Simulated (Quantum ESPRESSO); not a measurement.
# Au: work function by face, part 3 of 6

Wanted: work functions of Au face by face, under two functionals.

Quantum ESPRESSO 7.5; plane-wave DFT, PBE, PseudoDojo norm-conserving pseudopotentials.

So far. Step 2 (Relaxation with pw.x of (111), PBE): The relaxation lowers the energy by 20 meV an atom. On the free atoms the largest force ends at 0.002 eV/Å. Step 6 (Electrostatic potential of (111)): On (111) the work function under PBEsol lies +0.14 eV from PBE's.

**7. Relaxing the ions of (100), PBE**

Level of this step: plane-wave DFT, PBE, GBRV ultrasoft pseudopotentials (Quantum ESPRESSO 7.5).

Contents of 100.relax.in:

```
&control
  prefix = '100.relax'
  outdir = './out'
  pseudo_dir = './pseudo'
  nstep = 40
  forc_conv_thr = 0.001
  calculation = 'relax'
/
&system
  ibrav = 0
  nat = 5
  ntyp = 1
  ecutwfc = 40
  ecutrho = 200
  occupations = 'smearing'
  smearing = 'mv'
  degauss = 0.02
/
&electrons
  conv_thr = 1e-07
  mixing_beta = 0.4
  electron_maxstep = 120
  mixing_mode = 'local-TF'
/
&ions
/
ATOMIC_SPECIES
  Au  196.9666  au_pbe_v1.uspp.F.UPF
CELL_PARAMETERS angstrom
  2.88499566724111 0.00000000000000 0.00000000000000
  0.00000000000000 2.88499566724111 0.00000000000000
  0.00000000000000 0.00000000000000 24.16000000000000
ATOMIC_POSITIONS crystal
  Au  0.000000000000 0.000000000000 0.331125827815
  Au  0.500000000000 0.500000000000 0.415562913907
  Au  0.000000000000 0.000000000000 0.500000000000 0 0 0
  Au  0.500000000000 0.500000000000 0.584437086093
  Au  0.000000000000 0.000000000000 0.668874172185
K_POINTS automatic
  10 10 1 0 0 0
```

The run is started by

```bash
OMP_NUM_THREADS=1 mpirun -n 4 pw.x -nk 4 -in 100.relax.in > 100.relax.out
```

Output:

```text
[banner, memory and clock lines left out]
Program PWSCF v.7.5 starts
[citation notice left out]

[...]
Message from routine setup:
[...]
bravais-lattice index     =            0
     lattice parameter (alat)  =       5.4519  a.u.
     unit-cell volume          =    1357.0125 (a.u.)^3
     number of atoms/cell      =            5
     number of atomic types    =            1
     number of electrons       =        55.00
     number of Kohn-Sham states=           34
     kinetic-energy cutoff     =      40.0000  Ry
     charge density cutoff     =     200.0000  Ry
     scf convergence threshold =      1.0E-07
     mixing beta               =       0.4000
     number of iterations used =            8  local-TF  mixing
     energy convergence thresh.=      1.0E-04
     force convergence thresh. =      1.0E-03
     Exchange-correlation= SLA  PW   PBE  PBE
                           (   1   4   3   4   0   0   0)
     nstep                     =           40

[...]
PseudoPot. # 1 for Au read from file:
     ./pseudo/au_pbe_v1.uspp.F.UPF
     Pseudo is Ultrasoft + core correction, Zval = 11.0
     Generated by new atomic code, or converted to UPF format
     Using radial grid of  985 points,  7 beta functions with:
                l(1) =   0
                l(2) =   0
                l(3) =   1
                l(4) =   1
                l(5) =   2
                l(6) =   2
                l(7) =   3
     Q(r) pseudized with  6 coefficients,  rinner =    1.900   1.900   1.900
                                                       1.900   1.900   1.900
                                                       1.900

     atomic species   valence    mass     pseudopotential
     Au               11.00   196.96660     Au( 1.00)

     16 Sym. Ops., with inversion, found

[...]
number of k points=    21  Marzari-Vanderbilt smearing, width (Ry)=  0.0200
[...]
Dense  grid:    64925 G-vectors     FFT dimensions: (  25,  25, 216)

     Smooth grid:    46235 G-vectors     FFT dimensions: (  24,  24, 192)

     Check: negative core charge=   -0.000007

     Initial potential from superposition of free atoms

     starting charge      54.9994, renormalised to      55.0000

     negative rho (up, down):  6.062E-05 0.000E+00
     Starting wfcs are   45 randomized atomic wfcs

     per-process dynamical memory:    70.6 Mb

     Self-consistent Calculation

     iteration #  1     ecut=    40.00 Ry     beta= 0.40
     Davidson diagonalization with overlap
     ethr =  1.00E-02,  avg # of iterations =  4.4

     Threshold (ethr) on eigenvalues was too large:
     Diagonalizing with lowered threshold

     Davidson diagonalization with overlap
     ethr =  5.83E-04,  avg # of iterations =  1.7

     negative rho (up, down):  2.241E-03 0.000E+00

     total energy              =    -574.88465909 Ry
     estimated scf accuracy    <       0.34760806 Ry

     iteration #  2     ecut=    40.00 Ry     beta= 0.40
[...]
negative rho (up, down):  5.806E-03 0.000E+00

[...]
total energy              =    -574.84756588 Ry
     estimated scf accuracy    <       0.11316681 Ry

     iteration #  3     ecut=    40.00 Ry     beta= 0.40
[...]
negative rho (up, down):  5.598E-03 0.000E+00

[...]
total energy              =    -574.86969462 Ry
     estimated scf accuracy    <       0.00222555 Ry

     iteration #  4     ecut=    40.00 Ry     beta= 0.40
[...]
negative rho (up, down):  5.500E-03 0.000E+00

[...]
total energy              =    -574.87009757 Ry
     estimated scf accuracy    <       0.00089350 Ry

     iteration #  5     ecut=    40.00 Ry     beta= 0.40
[...]
negative rho (up, down):  5.248E-03 0.000E+00

[...]
total energy              =    -574.87016214 Ry
     estimated scf accuracy    <       0.00037777 Ry

     iteration #  6     ecut=    40.00 Ry     beta= 0.40
[...]
negative rho (up, down):  3.694E-03 0.000E+00

[...]
total energy              =    -574.87013518 Ry
     estimated scf accuracy    <       0.00018519 Ry

[...]
iteration # 11     ecut=    40.00 Ry     beta= 0.40
[...]
negative rho (up, down):  1.527E-04 0.000E+00

[...]
total energy              =    -574.87011542 Ry
     estimated scf accuracy    <       0.00000166 Ry

     iteration # 12     ecut=    40.00 Ry     beta= 0.40
[...]
negative rho (up, down):  1.115E-04 0.000E+00

[...]
total energy              =    -574.87011471 Ry
     estimated scf accuracy    <       0.00000119 Ry

     iteration # 13     ecut=    40.00 Ry     beta= 0.40
[...]
negative rho (up, down):  1.081E-04 0.000E+00

[...]
total energy              =    -574.87011512 Ry
     estimated scf accuracy    <       0.00000026 Ry

     iteration # 14     ecut=    40.00 Ry     beta= 0.40
[...]
negative rho (up, down):  9.600E-05 0.000E+00

[...]
End of self-consistent calculation

          k = 0.0000 0.0000 0.0000 (  5835 PWs)   bands (ev):

    -5.7652  -4.6191  -3.4115  -2.9460  -2.9180  -2.7308  -2.4332  -1.8130
    -1.2574  -1.0297  -0.7994  -0.7994  -0.1775  -0.1775  -0.0301   0.1706
     0.4844   0.6136   0.6515   0.6515   0.9384   1.2171   1.3293   1.4791
     1.4791   1.7249   1.7831   1.9382   1.9382   3.6054   4.9688   7.6876
     8.2597   8.9239

          k = 0.0000 0.1000 0.0000 (  5861 PWs)   bands (ev):

    -5.5422  -4.4252  -3.2567  -2.8126  -2.7685  -2.5882  -2.3007  -1.7224
    -1.2202  -0.9299  -0.8154  -0.7551  -0.5134  -0.2281  -0.0316   0.2688
     0.4184   0.4230   0.4766   0.5783   1.0351   1.0634   1.2367   1.2836
     1.5852   1.6257   1.7083   1.9626   2.0728   4.0644   5.5852   7.8638
     8.4547   9.0610

[...]
the Fermi energy is     3.7295 ev

!    total energy              =    -574.87011517 Ry
     estimated scf accuracy    <          8.1E-09 Ry
     smearing contrib. (-TS)   =      -0.00106051 Ry
     internal energy E=F+TS    =    -574.86905466 Ry

     The total energy is F=E-TS. E is the sum of the following terms:
     one-electron contribution =   -3246.08982467 Ry
     hartree contribution      =    1668.32922542 Ry
     xc contribution           =    -311.19171007 Ry
     ewald contribution        =    1314.08325465 Ry

     convergence has been achieved in  14 iterations

     negative rho (up, down):  9.600E-05 0.000E+00

     Forces acting on atoms (cartesian axes, Ry/au):

     atom    1 type  1   force =     0.00000000    0.00000000   -0.01131096
     atom    2 type  1   force =     0.00000000    0.00000000   -0.00489076
     atom    3 type  1   force =     0.00000000    0.00000000    0.00000000
     atom    4 type  1   force =     0.00000000    0.00000000    0.00489076
     atom    5 type  1   force =     0.00000000    0.00000000    0.01131096

     Total force =     0.017427     Total SCF correction =     0.000280

     BFGS Geometry Optimization
     Energy error            =      3.0E-04 Ry
     Gradient error          =      1.1E-02 Ry/Bohr

     number of scf cycles    =   1
     number of bfgs steps    =   0

     energy             new  =    -574.8701151660 Ry

     new trust radius        =       0.0113109581 bohr
     new conv_thr            =       0.0000001000 Ry

ATOMIC_POSITIONS (crystal)
Au               0.0000000000        0.0000000000        0.3308780836
Au               0.5000000000        0.5000000000        0.4154557914
Au               0.0000000000        0.0000000000        0.5000000000    0   0   0
Au               0.5000000000        0.5000000000        0.5845442086
Au               0.0000000000        0.0000000000        0.6691219164

[...]
NEW-OLD atomic charge density approx. for the potential

     Check: negative core charge=   -0.000007

     negative rho (up, down):  9.453E-05 0.000E+00

     per-process dynamical memory:    86.3 Mb

[...]
!    total energy              =    -574.87041397 Ry
[...]
Total force =     0.016287     Total SCF correction =     0.001989
[...]
number of bfgs steps    =   1
[...]
energy             new  =    -574.8704139659 Ry
[...]
WARNING: bfgs curvature condition failed, Theta= 0.857
     new trust radius        =       0.0124420539 bohr
[...]
!    total energy              =    -574.87073146 Ry
[...]
Total force =     0.015972     Total SCF correction =     0.000151
[...]
number of bfgs steps    =   2
[...]
energy             new  =    -574.8707314566 Ry
[...]
new trust radius        =       0.0186630808 bohr
[...]
!    total energy              =    -574.87117946 Ry
[...]
Total force =     0.014606     Total SCF correction =     0.000137
[...]
number of bfgs steps    =   3
[...]
energy             new  =    -574.8711794648 Ry
[...]
new trust radius        =       0.0279946212 bohr
[...]
!    total energy              =    -574.87179495 Ry
[...]
Total force =     0.013146     Total SCF correction =     0.000181
[...]
number of bfgs steps    =   4
[...]
energy             new  =    -574.8717949473 Ry
[...]
new trust radius        =       0.0419919318 bohr
[...]
!    total energy              =    -574.87258920 Ry
[...]
Total force =     0.010812     Total SCF correction =     0.000113
[...]
number of bfgs steps    =   5
[...]
energy             new  =    -574.8725892019 Ry
[...]
new trust radius        =       0.0629878977 bohr
[...]
!    total energy              =    -574.87351797 Ry
[...]
Total force =     0.007895     Total SCF correction =     0.000071
[...]
number of bfgs steps    =   6
[...]
energy             new  =    -574.8735179705 Ry
[...]
new trust radius        =       0.0944818466 bohr
[...]
Self-consistent Calculation

     iteration #  1     ecut=    40.00 Ry     beta= 0.40
     Davidson diagonalization with overlap
     ethr =  1.00E-06,  avg # of iterations = 12.4

     negative rho (up, down):  5.799E-05 0.000E+00

     total energy              =    -574.87434498 Ry
     estimated scf accuracy    <       0.00068737 Ry

[...]
iteration # 13     ecut=    40.00 Ry     beta= 0.40
[...]
negative rho (up, down):  7.856E-05 0.000E+00

[...]
End of self-consistent calculation

          k = 0.0000 0.0000 0.0000 (  5835 PWs)   bands (ev):

    -5.4972  -4.4460  -3.2668  -2.8256  -2.7190  -2.6294  -2.3003  -1.7611
    -1.2702  -1.0939  -0.5908  -0.5908  -0.0878  -0.0247  -0.0247   0.0818
     0.3718   0.7332   0.7332   0.7777   1.0475   1.1275   1.3687   1.4838
     1.4838   1.7308   1.7676   1.8746   1.8746   3.4617   4.7830   7.7251
     8.3089   8.9081

          k = 0.0000 0.1000 0.0000 (  5861 PWs)   bands (ev):

    -5.2751  -4.2488  -3.1046  -2.6816  -2.5779  -2.4809  -2.1674  -1.6612
    -1.1943  -0.9884  -0.6640  -0.5465  -0.4665  -0.0577  -0.0551   0.3019
     0.3672   0.4109   0.5453   0.7270   1.0947   1.1305   1.1998   1.2874
     1.5871   1.6320   1.6688   1.8984   1.9962   3.9040   5.3894   7.8978
     8.5000   9.0261

[...]
the Fermi energy is     3.6793 ev

!    total energy              =    -574.87430121 Ry
     estimated scf accuracy    <          2.6E-09 Ry
     smearing contrib. (-TS)   =      -0.00174286 Ry
     internal energy E=F+TS    =    -574.87255835 Ry

     The total energy is F=E-TS. E is the sum of the following terms:
     one-electron contribution =   -3089.02244409 Ry
     hartree contribution      =    1589.87103567 Ry
     xc contribution           =    -311.08359063 Ry
     ewald contribution        =    1235.36244070 Ry

     convergence has been achieved in  13 iterations

     negative rho (up, down):  7.856E-05 0.000E+00

     Forces acting on atoms (cartesian axes, Ry/au):

     atom    1 type  1   force =     0.00000000    0.00000000   -0.00075124
     atom    2 type  1   force =     0.00000000    0.00000000   -0.00262438
     atom    3 type  1   force =     0.00000000    0.00000000    0.00000000
     atom    4 type  1   force =     0.00000000    0.00000000    0.00262438
     atom    5 type  1   force =     0.00000000    0.00000000    0.00075124

     Total force =     0.003860     Total SCF correction =     0.000344
     Energy error            =      7.8E-04 Ry
     Gradient error          =      2.6E-03 Ry/Bohr

     number of scf cycles    =   8
     number of bfgs steps    =   7

     energy             old  =    -574.8735179705 Ry
     energy             new  =    -574.8743012064 Ry

     CASE: energy            _new < energy            _old

     new trust radius        =       0.0523208602 bohr
     new conv_thr            =       0.0000000026 Ry

ATOMIC_POSITIONS (crystal)
Au               0.0000000000        0.0000000000        0.3240688193
Au               0.5000000000        0.5000000000        0.4117256577
Au               0.0000000000        0.0000000000        0.5000000000    0   0   0
Au               0.5000000000        0.5000000000        0.5882743423
Au               0.0000000000        0.0000000000        0.6759311807

     XML data fil
```

The job ended after 5 min (4 MPI ranks of Arm Neoverse V2, shared host; peak memory 0.75 GiB).

Step by step:

| step | energy less that of the first step (eV) | largest force (eV/Å) |
| --- | --- | --- |
| 1 | 0.0000 | 0.2908 |
| 2 | -0.0041 | 0.2665 |
| 3 | -0.0084 | 0.2596 |
| 4 | -0.0145 | 0.2329 |
| 5 | -0.0229 | 0.2037 |
| 6 | -0.0337 | 0.1591 |
| 7 | -0.0463 | 0.1030 |
| 8 | -0.0570 | 0.0675 |
| 9 | -0.0587 | 0.0426 |
| 10 | -0.0588 | 0.0301 |
| 11 | -0.0589 | 0.0182 |

The atoms that moved most (Å):

```csv
atom,dx,dy,dz,length
Au1,0.000,0.000,-0.174,0.174
Au5,0.000,0.000,0.174,0.174
Au4,0.000,0.000,0.098,0.098
Au2,0.000,0.000,-0.098,0.098
```

The relaxation lowers the energy by 12 meV an atom. On the free atoms the largest force ends at 0.018 eV/Å.

Numbers from this step:

- free energy: -7821.5653 eV
- Fermi energy: 3.667 eV

(Part 3 of 6 ends here.)

[Logs are printed without paths, hosts, clocks, repeated set-up lines and the standing remarks that a program may print on its own settings, such as how far it seeks lower states.]

[Hosts, paths, dates, database ids (printed as entryN), source tags and the programs' standing remarks are cut or masked in the printed files.]

[Maps of the electrostatic potential energy from the unnamed code leave out the sawtooth potential of an applied field or a dipole correction, so their vacuum need not be flat; planar profiles and work functions include it.]
